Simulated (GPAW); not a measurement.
# honeycomb AsSb monolayer: dipole along the normal against field, fitted and tested on a withheld row

System: honeycomb AsSb monolayer, 1 Sb and 1 As in the cell. Cell as run: a = 3.858, b = 3.858, c = 19.512 Å, angles 90.0, 90.0, 120.0°, 2 atoms. From the study “Screening of a field by honeycomb AsSb monolayer”.

Method: GPAW, PAW setups; layer in a repeated cell with vacuum, relaxation of atoms and in-plane cell; induced dipole against applied field (GPAW 26.7.0). Settings shared by all rows: cutoff 400 eV. The levels nearest the Fermi level on the mesh lie 1.49 eV apart, so the slab is gapped there: the smearing puts the Fermi level inside the gap, and from either face the ionisation energy is the work function plus 0.72 eV. Both are Kohn-Sham levels on the mesh, and semilocal gaps are too small, so the affinity tends to come out too large and the ionisation energy too small. The relaxation of atoms and cell ran in a fully periodic cell without the dipole layer, so the atoms of this polar layer felt a small spurious field. The layer's cell and atoms come from the relaxation; spin-orbit coupling and temperature are left out.

Computed values, one withheld:

```
field (V/Å)  dipole along the normal (e·Å)
       -0.2                        -0.0848
       -0.1                        -0.0544
      -0.05                        -0.0392
          0                        -0.0242
       0.05                              ?
        0.1                         0.0063
        0.2                         0.0368
        0.3                         0.0673
```

What dipole along the normal should the row at field = 0.05 V/Å hold? Fit a suitable law to the other rows.

**Law.** In a weak field the induced dipole is proportional to the field, so the points should lie on a straight line whose intercept is the permanent dipole. In symbols, p = c0 + c1 F, with dipole along the normal in e·Å.

**Fit.** Least squares on 7 rows: the means are 0.0357143 for F and -0.0131714 for the value; the sums about the means are Sxx = 0.183571 and Sxy = 0.0558329. So c1 = Sxy/Sxx = 0.304148 and c0 = -0.0131714 − c1 × 0.0357143 = -0.024034.

```
field (V/Å)  computed       fit  computed − fit
       -0.2   -0.0848  -0.08486         0.00006
       -0.1   -0.0544  -0.05445         0.00005
      -0.05   -0.0392  -0.03924         0.00004
          0   -0.0242  -0.02403        -0.00017
        0.1    0.0063   0.00638        -0.00008
        0.2    0.0368   0.03680         0.00000
        0.3    0.0673   0.06721         0.00009
```

The slope, 0.304 e Å²/V, is the response of the cell; times 14.40 eV Å it is a polarisability volume α of 4.38 Å³. Over the cell's area of 12.89 Å², 4πα/A = 4.27 Å, which in a slab model is d (1 − 1/ε).

**Prediction.** At field = 0.05 V/Å the law predicts -0.00883 e·Å. The computed value is -0.0089 e·Å, within one unit of its last digit of the prediction. The row lies between fitted rows, so this is an interpolation. The miss is of the size of the rounding of the printed values.

Wall times in the study that this comes from, which may hold more runs than are used here (GPAW, whole script, PBE, SbAs, 2 atoms, k-mesh 9×9, cutoff 400 eV): 8 runs, 13 to 42 s each, on 1 thread of Arm Neoverse V2, shared host.

[Logs are printed without paths, hosts, clocks, repeated set-up lines and the standing remarks that a program may print on its own settings, such as how far it seeks lower states.]

[Hosts, paths, dates, database ids (printed as entryN), source tags and the programs' standing remarks are cut or masked in the printed files.]
